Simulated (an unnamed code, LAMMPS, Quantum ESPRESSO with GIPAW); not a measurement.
# 29Si and 17O NMR of a model of amorphous germanium-doped silica, part 2 of 4

LAMMPS, the unnamed code and Quantum ESPRESSO with GIPAW; PBE.

So far: Making the glass; Relaxation by DFT.

**3. Electric field gradients**

Nuclei with spin above ½ feel the field gradient, which sets the width and offset of their lines. It is a ground-state property, so one SCF run gives it.

This step: DFT, PBE, plane waves, PAW, scalar-relativistic, field gradients; PAW set soft_1, on the relaxed atoms.

File input.yaml:

```yaml
crystal:
  lattice:
    - [9.52363688, 0.12270505, 0.25942597]
    - [0.12270505, 8.60775076, 0.35332115]
    - [0.25942597, 0.35332115, 9.40458277]
  atoms:
    - { symbol: Ge, position: [0.20124693, 0.51564368, 0.61821233] }
    - { symbol: Ge, position: [0.61588921, 0.02563455, 0.99308879] }
[... 43 atom lines left out ...]
    - { symbol: O, position: [0.28280264, 0.47847913, 0.24538225] }
    - { symbol: O, position: [0.29595053, 0.13800003, 0.77711921] }
    - { symbol: O, position: [0.8535767, 0.58882228, 0.67386366] }
    - { symbol: O, position: [0.1358705, 0.94710689, 0.1564865] }
    - { symbol: O, position: [0.46952146, 0.50517155, 0.02476009] }
    - { symbol: O, position: [0.61678978, 0.95776904, 0.17434066] }
  symmetry: { detect: false }
kpoints:
  mp_grid: { grid: [2, 2, 2] }
scf:
  occupations: { method: fixed }
hamiltonian:
  xc: pbe
  pseudopotentials: { kind: paw, frozen_core: stored, paw: { folder: soft_1 } }
output:
  forces: true
  stress: true
  efg: { quadrupole_moments_barn: { Ge: -0.196, O: -0.02558 } }
  write_density: true
  write_potential: true
  elf: true
  volumetric_format: npy
```

Run with:

```console
$ dft run input.yaml --threads 4 --pin off --max-ram 16384MiB --backend cpu --events-out ev --progress --plain --runs-dir out
```

The program printed:

```text
[... set-up, SCF cycles and energies left out ...]
--- PAW observables at the nuclei: V_zz in 10²¹ V/m², potentials from the cell's mean, atoms counted from 1 ---
  atom   1  Ge V_zz =    +5.012073   η = 0.7945   by run symmetry: not_imposed   C_q = -23.7535 MHz
            electrostatic potential = -4315.106757 V   contact ρ = none
  atom   2  Ge V_zz =    +2.322590   η = 0.8459   by run symmetry: not_imposed   C_q = -11.0074 MHz
            electrostatic potential = -4315.017410 V   contact ρ = none
  atom   3  Ge V_zz =    +3.623670   η = 0.9464   by run symmetry: not_imposed   C_q = -17.1735 MHz
            electrostatic potential = -4314.965075 V   contact ρ = none
  atom   4  Ge V_zz =    +2.523262   η = 0.5501   by run symmetry: not_imposed   C_q = -11.9584 MHz
            electrostatic potential = -4315.046651 V   contact ρ = none
  atom   5  Si V_zz =    +0.833375   η = 0.7455   by run symmetry: not_imposed
            electrostatic potential = -1353.389480 V   contact ρ = none
  atom   6  Si V_zz =    -0.891456   η = 0.2774   by run symmetry: not_imposed
            electrostatic potential = -1353.322958 V   contact ρ = none
  atom   7  Si V_zz =    +0.667285   η = 0.4833   by run symmetry: not_imposed
            electrostatic potential = -1353.365567 V   contact ρ = none
  atom   8  Si V_zz =    -0.902307   η = 0.4355   by run symmetry: not_imposed
            electrostatic potential = -1353.177919 V   contact ρ = none
  atom   9  Si V_zz =    -0.794442   η = 0.3442   by run symmetry: not_imposed
            electrostatic potential = -1353.389814 V   contact ρ = none
  atom  10  Si V_zz =    +1.263372   η = 0.7574   by run symmetry: not_imposed
            electrostatic potential = -1353.377349 V   contact ρ = none
  atom  11  Si V_zz =    -0.804668   η = 0.5110   by run symmetry: not_imposed
            electrostatic potential = -1353.257963 V   contact ρ = none
  atom  12  Si V_zz =    -0.657597   η = 0.7952   by run symmetry: not_imposed
            electrostatic potential = -1353.297159 V   contact ρ = none
  atom  13  Si V_zz =    +0.792878   η = 0.3795   by run symmetry: not_imposed
            electrostatic potential = -1353.367608 V   contact ρ = none
  atom  14  Si V_zz =    +1.045918   η = 0.2876   by run symmetry: not_imposed
            electrostatic potential = -1353.498148 V   contact ρ = none
  atom  15  Si V_zz =    -0.723893   η = 0.4638   by run symmetry: not_imposed
            electrostatic potential = -1353.400644 V   contact ρ = none
  atom  16  Si V_zz =    -0.897806   η = 0.5704   by run symmetry: not_imposed
            electrostatic potential = -1353.014558 V   contact ρ = none
  atom  17  Si V_zz =    +1.701296   η = 0.3812   by run symmetry: not_imposed
            electrostatic potential = -1353.402951 V   contact ρ = none
  atom  18  O  V_zz =   +10.135530   η = 0.1005   by run symmetry: not_imposed   C_q = -6.2690 MHz
            electrostatic potential = -618.045226 V   contact ρ = none
  atom  19  O  V_zz =   +10.808464   η = 0.1418   by run symmetry: not_imposed   C_q = -6.6853 MHz
            electrostatic potential = -617.839058 V   contact ρ = none
  atom  20  O  V_zz =   +10.407301   η = 0.1462   by run symmetry: not_imposed   C_q = -6.4371 MHz
            electrostatic potential = -617.931308 V   contact ρ = none
  atom  21  O  V_zz =   +10.567849   η = 0.2394   by run symmetry: not_imposed   C_q = -6.5364 MHz
            electrostatic potential = -617.949263 V   contact ρ = none
  atom  22  O  V_zz =   +10.005295   η = 0.1334   by run symmetry: not_imposed   C_q = -6.1885 MHz
            electrostatic potential = -618.128957 V   contact ρ = none
  atom  23  O  V_zz =   +13.068535   η = 0.7369   by run symmetry: not_imposed   C_q = -8.0832 MHz
            electrostatic potential = -617.723910 V   contact ρ = none
  atom  24  O  V_zz =   +13.726390   η = 0.0523   by run symmetry: not_imposed   C_q = -8.4901 MHz
            electrostatic potential = -617.735798 V   contact ρ = none
  atom  25  O  V_zz =   +13.203138   η = 0.1880   by run symmetry: not_imposed   C_q = -8.1664 MHz
[...]
atom  26  O  V_zz =   +12.355236   η = 0.2371   by run symmetry: not_imposed   C_q = -7.6420 MHz
[...]
atom  27  O  V_zz =   +13.045962   η = 0.2457   by run symmetry: not_imposed   C_q = -8.0692 MHz
[...]
atom  28  O  V_zz =    +8.956906   η = 0.3271   by run symmetry: not_imposed   C_q = -5.5400 MHz
[...]
atom  29  O  V_zz =   +10.492356   η = 0.0675   by run symmetry: not_imposed   C_q = -6.4897 MHz
[...]
atom  30  O  V_zz =   +10.315572   η = 0.1905   by run symmetry: not_imposed   C_q = -6.3804 MHz
[...]
atom  31  O  V_zz =   +11.437528   η = 0.5511   by run symmetry: not_imposed   C_q = -7.0744 MHz
[...]
atom  32  O  V_zz =   +11.402494   η = 0.4222   by run symmetry: not_imposed   C_q = -7.0527 MHz
[...]
atom  33  O  V_zz =   +11.422299   η = 0.4401   by run symmetry: not_imposed   C_q = -7.0649 MHz
[...]
atom  34  O  V_zz =    +8.941653   η = 0.4441   by run symmetry: not_imposed   C_q = -5.5306 MHz
[...]
atom  35  O  V_zz =   +10.192814   η = 0.3381   by run symmetry: not_imposed   C_q = -6.3045 MHz
[...]
atom  36  O  V_zz =    +9.803583   η = 0.2039   by run symmetry: not_imposed   C_q = -6.0637 MHz
[...]
atom  37  O  V_zz =   +13.531740   η = 0.0100   by run symmetry: not_imposed   C_q = -8.3697 MHz
[...]
atom  38  O  V_zz =   +12.038253   η = 0.3197   by run symmetry: not_imposed   C_q = -7.4459 MHz
[...]
atom  39  O  V_zz =   +10.039975   η = 0.2559   by run symmetry: not_imposed   C_q = -6.2099 MHz
[...]
atom  40  O  V_zz =   +10.562353   η = 0.2355   by run symmetry: not_imposed   C_q = -6.5330 MHz
[...]
atom  41  O  V_zz =   +12.175638   η = 0.3928   by run symmetry: not_imposed   C_q = -7.5309 MHz
[...]
atom  42  O  V_zz =   +12.329150   η = 0.2571   by run symmetry: not_imposed   C_q = -7.6258 MHz
[...]
atom  43  O  V_zz =   +14.241209   η = 0.0381   by run symmetry: not_imposed   C_q = -8.8085 MHz
[...]
atom  44  O  V_zz =   +12.654540   η = 0.2496   by run symmetry: not_imposed   C_q = -7.8271 MHz
            electrostatic potential = -617.696990 V   contact ρ = none
  atom  45  O  V_zz =   +10.188321   η = 0.1323   by run symmetry: not_imposed   C_q = -6.3017 MHz
            electrostatic potential = -618.006603 V   contact ρ = none
  atom  46  O  V_zz =   +10.149041   η = 0.1076   by run symmetry: not_imposed   C_q = -6.2774 MHz
            electrostatic potential = -618.074335 V   contact ρ = none
  atom  47  O  V_zz =   +10.854073   η = 0.1302   by run symmetry: not_imposed   C_q = -6.7135 MHz
            electrostatic potential = -617.914881 V   contact ρ = none
  atom  48  O  V_zz =    +9.275127   η = 0.2459   by run symmetry: not_imposed   C_q = -5.7369 MHz
            electrostatic potential = -618.123967 V   contact ρ = none
  atom  49  O  V_zz =   +10.181725   η = 0.2142   by run symmetry: not_imposed   C_q = -6.2976 MHz
            electrostatic potential = -618.009698 V   contact ρ = none
  atom  50  O  V_zz =   +10.596361   η = 0.1974   by run symmetry: not_imposed   C_q = -6.5541 MHz
            electrostatic potential = -617.909751 V   contact ρ = none
  atom  51  O  V_zz =   +12.756683   η = 0.3942   by run symmetry: not_imposed   C_q = -7.8903 MHz
            electrostatic potential = -617.774725 V   contact ρ = none
--- Band table (eV; the first three rows and the last of 8) ---
[...]
```

Run time: 41 s. Hardware: 4 threads of Arm Neoverse V2, shared host; peak memory 3.4 GiB.

The largest coupling is 23.8 MHz, on Ge1 (Ge[4]).

Valence density in the ab plane at fractional z = 0.597, with atoms of Ge and Si and O within 0.2 Å of it. It is the smooth field of the valence electrons, not physical close to the nuclei.

Ten steps, logarithmic in the rise over the least value, from '0' (0 e/Å³) to '9' (25 e/Å³), each cell a mean:
```
000000000121100000000001211
000000001333100000000012332
100000002343210000000012332
100000001343210000000002222
111110000222211100000001221
234431000111111211000001111
346652000121112221100011111
356752111233212222100112211
235542113554211111101123321
112334324665310111111233311
001258744565210011111122210
001279842343100123321111100
000146631111000245531000000
000123210000001257641000000
000122110000001246531000000
000111100000001233320000000
000011000000001222110000000
000000000000011221100000000
000000000000012321000000000
000000000000023332000000000
000000000000124432000000000
000000000000123431000000000
000000000000012221000000000
000000000000001100000000000
```
Columns run along a (9.5 Å), rows up along b (8.6 Å). Atoms in or near the plane, at fractional coordinates: Ge at (0.20, 0.52), Si at (0.94, 0.74), Si at (0.46, 0.74), O at (0.65, 0.42), O at (0.37, 0.59), O at (0.10, 0.69).

Electrostatic potential energy in the ab plane at fractional z = 0.597, with atoms of Ge and Si and O within 0.2 Å of it. With pseudopotentials it is smooth inside the atoms' cores, unlike the true potential.

Values in eV, 13 rows by 16 columns, each cell a mean:
```
  9   9   9  10   9   5   2   6   7   8   9   9   9   9   4   7
  5   8   9  10   9  -2 -13  -1   2   7   9   9   9   6  -3  -1
 -8   2   7   9   9   3 -18 -26 -20   3   8   9   7  -2 -24 -25
-21 -31 -22   7   7   3 -23 -19 -26   0   7   7   6  -5 -27 -20
 -4 -23 -22  -4   2 -13 -23 -15  -6   3   4   3   5   0 -12 -15
  6   0 -17 -18 -15 -27 -29   2   6   5   0  -4   2   1   3   6
  7  -1 -18 -17 -17  -2   2   8   8   0 -18  -7   3   7   9   9
  8   5  -4 -10  -3   5   8   8   7 -11 -33 -13   7   9   9   9
  9   8   6   6   7   7   7   5   1  -5  -9   4   8   9   9   9
 10   9   9   9   8   8   7   4  -7 -16  -6   5   8   9   9   9
 10   9   9   9   9   8   7   5  -6 -13  -1   6   8   9   9   9
  9   9   9   9   9   8   6   5  -8 -12   6   8   9   9   9   9
  9   9   9   9   9   8   6   6   6   7   9   9   9   9   9   9
```
Columns run along a (9.5 Å; values clipped at the 3rd and 97th percentile), rows up along b (8.6 Å). Atoms in or near the plane, at fractional coordinates: Ge at (0.20, 0.52), Si at (0.94, 0.74), Si at (0.46, 0.74), O at (0.65, 0.42), O at (0.37, 0.59), O at (0.10, 0.69).

**4. Ground state in pw.x**

The magnetic response is built on the occupied wave functions of its own program, converged tightly since errors pass straight into the currents. One k-point at (¼, ¼, ¼) stands for the zone, which converges faster than Γ at the same cost.

A patched development version of Quantum ESPRESSO. The PAW files were made with ld1.x from the pslibrary 1.0.0 recipes, with GIPAW reconstruction switched on.

File scf.in:

```
&control
  calculation = 'scf'
  prefix = 'x'
  outdir = './tmp/'
  pseudo_dir = './'
/
&system
  ibrav = 0
  nat = 51
  ntyp = 3
  ecutwfc = 50
  ecutrho = 330
  nbnd = 156
  nosym = .true.
/
&electrons
  conv_thr = 1.0d-09
  mixing_beta = 0.7
  electron_maxstep = 100
/
ATOMIC_SPECIES
  Ge 72.630 Ge.pbe-dn-kjpaw_psl.1.0.0-gipaw.UPF
  Si 28.085 Si.pbe-n-kjpaw_psl.1.0.0-gipaw.UPF
  O 15.999 O.pbe-n-kjpaw_psl.1.0.0-gipaw.UPF
CELL_PARAMETERS angstrom
  9.52363688 0.12270505 0.25942597
  0.12270505 8.60775076 0.35332115
  0.25942597 0.35332115 9.40458277
ATOMIC_POSITIONS crystal
  Ge 0.20124693 0.51564368 0.61821233
  Ge 0.61588921 0.02563455 0.99308879
  Ge 0.58517141 0.25363261 0.51355079
  Ge 0.82062070 0.30421777 0.26914749
  Si 0.93818110 0.73690056 0.59697545
  Si 0.27964534 0.32919192 0.36130505
  Si 0.87072660 0.65109419 0.29777308
  Si 0.15654886 0.22834456 0.83947904
  Si 0.60495329 0.38722017 0.00643945
  Si 0.35641673 0.59809392 0.12439873
  Si 0.11306093 0.13435509 0.16652030
  Si 0.09465749 0.80022223 0.06856560
  Si 0.42741284 0.02031961 0.74805307
  Si 0.69247616 0.53203532 0.69985616
  Si 0.46335210 0.74210059 0.58735426
  Si 0.93343240 0.98040850 0.82201679
  Si 0.57292724 0.79621123 0.26758254
  O 0.68715289 0.44165284 0.85652873
  O 0.90613335 0.89911521 0.67418989
  O 0.21230344 0.18383314 0.29013971
  O 1.01568645 0.14569819 0.78941293
  O 0.43802923 0.72851342 0.19962299
  O 0.72387073 0.18738312 0.40028720
  O 0.43779837 0.28148899 0.40958163
  O 0.64845774 0.42373273 0.57589679
  O 0.37201530 0.58591937 0.57604539
  O 0.94670728 0.17261596 0.20365462
  O 0.59178220 0.68841596 0.68975516
  O 0.97367871 0.70183259 0.16058588
  O 0.15775175 0.22446353 0.01261129
  O 0.49354874 0.93695289 0.89372899
  O 0.54364987 0.21471255 0.99593718
  O 0.17563465 0.37438856 0.49694228
  O 0.37200788 0.88010250 0.66075996
  O 0.23201139 0.68821452 0.03574355
  O 0.70714640 0.67621383 0.25863434
  O 0.71512175 0.38391276 0.13238556
  O 0.10477122 0.69105336 0.60447073
  O 0.89957592 0.75702401 0.42938989
  O 0.52797385 0.81906191 0.43403170
  O 0.89803624 0.46405982 0.33885336
  O 0.16528597 0.41382018 0.78523280
  O 0.78643792 1.01540021 0.91251308
  O 0.55507120 0.11502527 0.65765764
  O 0.03451265 0.86048915 0.91529840
  O 0.28280264 0.47847913 0.24538225
  O 0.29595053 0.13800003 0.77711921
  O 0.85357670 0.58882228 0.67386366
  O 0.13587050 0.94710689 0.15648650
  O 0.46952146 0.50517155 0.02476009
  O 0.61678978 0.95776904 0.17434066
K_POINTS crystal
  1
  0.25 0.25 0.25 1
```

Run with:

```console
$ mpirun -np 4 pw.x -in scf.in > scf.out
```

The program printed:

```text
scalapack distributed-memory algorithm (size of sub-group:  2*  2 procs)

     bravais-lattice index     =            0
     lattice parameter (alat)  =      18.0052  a.u.
     unit-cell volume          =    5189.9621 (a.u.)^3
     number of atoms/cell      =           51
     number of atomic types    =            3
     number of electrons       =       312.00
     number of Kohn-Sham states=          156
     kinetic-energy cutoff     =      50.0000  Ry
     charge density cutoff     =     330.0000  Ry
     scf convergence threshold =      1.0E-09
     mixing beta               =       0.7000
     number of iterations used =            8  plain     mixing
     Exchange-correlation= SLA-PW-PBX-PBC
                           (   1   4   3   4   0   0   0)
[...]
Ge               14.00    72.63000     Ge( 1.00)
     Si                4.00    28.08500     Si( 1.00)
     O                 6.00    15.99900     O ( 1.00)

     No symmetry found
[...]
number of k points=     1
[...]
Dense  grid:   525373 G-vectors     FFT dimensions: ( 108,  96, 108)

     Smooth grid:   247931 G-vectors     FFT dimensions: (  81,  75,  81)

     Check: negative core charge=   -0.000003

     Initial potential from superposition of free atoms

     starting charge     311.9896, renormalised to     312.0000
     Starting wfcs are  224 randomized atomic wfcs

     Self-consistent Calculation

     iteration #  1     ecut=    50.00 Ry     beta= 0.70
     Davidson diagonalization with overlap
     ethr =  1.00E-02,  avg # of iterations =  2.0

     total energy              =   -3279.46943059 Ry
     estimated scf accuracy    <      16.27647267 Ry

     iteration #  2     ecut=    50.00 Ry     beta= 0.70
     Davidson diagonalization with overlap
     ethr =  5.22E-03,  avg # of iterations =  7.0

     total energy              =   -3289.23829290 Ry
     estimated scf accuracy    <       7.88125414 Ry

     iteration #  3     ecut=    50.00 Ry     beta= 0.70
     Davidson diagonalization with overlap
     ethr =  2.53E-03,  avg # of iterations =  2.0

     total energy              =   -3288.64051796 Ry
     estimated scf accuracy    <       2.02219904 Ry

     iteration #  4     ecut=    50.00 Ry     beta= 0.70
     Davidson diagonalization with overlap
     ethr =  6.48E-04,  avg # of iterations =  6.0

     total energy              =   -3290.36976802 Ry
     estimated scf accuracy    <       1.38235150 Ry

     iteration #  5     ecut=    50.00 Ry     beta= 0.70
     Davidson diagonalization with overlap
     ethr =  4.43E-04,  avg # of iterations =  1.0

     total energy              =   -3290.24992868 Ry
     estimated scf accuracy    <       0.38239872 Ry

     iteration #  6     ecut=    50.00 Ry     beta= 0.70
     Davidson diagonalization with overlap
     ethr =  1.23E-04,  avg # of iterations =  5.0

     total energy              =   -3290.52246233 Ry
     estimated scf accuracy    <       0.05579131 Ry

[...]
total energy              =   -3290.52816904 Ry
[...]
iteration # 26     ecut=    50.00 Ry     beta= 0.70
     Davidson diagonalization with overlap
     ethr =  7.88E-13,  avg # of iterations = 11.0

     total energy              =   -3290.52816904 Ry
     estimated scf accuracy    <       0.00000001 Ry

     iteration # 27     ecut=    50.00 Ry     beta= 0.70
     Davidson diagonalization with overlap
     ethr =  7.88E-13,  avg # of iterations =  6.0

     total energy              =   -3290.52816904 Ry
     estimated scf accuracy    <          1.5E-09 Ry

     iteration # 28     ecut=    50.00 Ry     beta= 0.70
     Davidson diagonalization with overlap
     ethr =  4.79E-13,  avg # of iterations =  6.0

     End of self-consistent calculation
     [one-electron energies left out]

!    total energy              =   -3290.52816904 Ry
     total all-electron energy =    -29454.645234 Ry
     estimated scf accuracy    <          1.6E-10 Ry

     The total energy is the sum of the following terms:
     one-electron contribution =   -1638.34823874 Ry
     hartree contribution      =     987.20566818 Ry
     xc contribution           =    -496.26162273 Ry
     ewald contribution        =    -888.06266556 Ry
     one-center paw contrib.   =   -1255.06131019 Ry

     convergence has been achieved in  28 iterations
[...]
JOB DONE.
```

[end of part 2 of 4]

[Banner, clock, file and message-heading lines were taken out of the pw.x and gipaw.x logs.]

[Logs are printed without paths, hosts, clocks, repeated set-up lines and the standing remarks that a program may print on its own settings, such as how far it seeks lower states.]

[Hosts, paths, dates, database ids (printed as entryN), source tags and the programs' standing remarks are cut or masked in the printed files.]

[Where a shifted k mesh is named, it is that of the shielding runs; field gradients and relaxations by the unnamed code can have run on the unshifted mesh.]

[This study's Quantum ESPRESSO runs used a patched development version (8.0dev).]
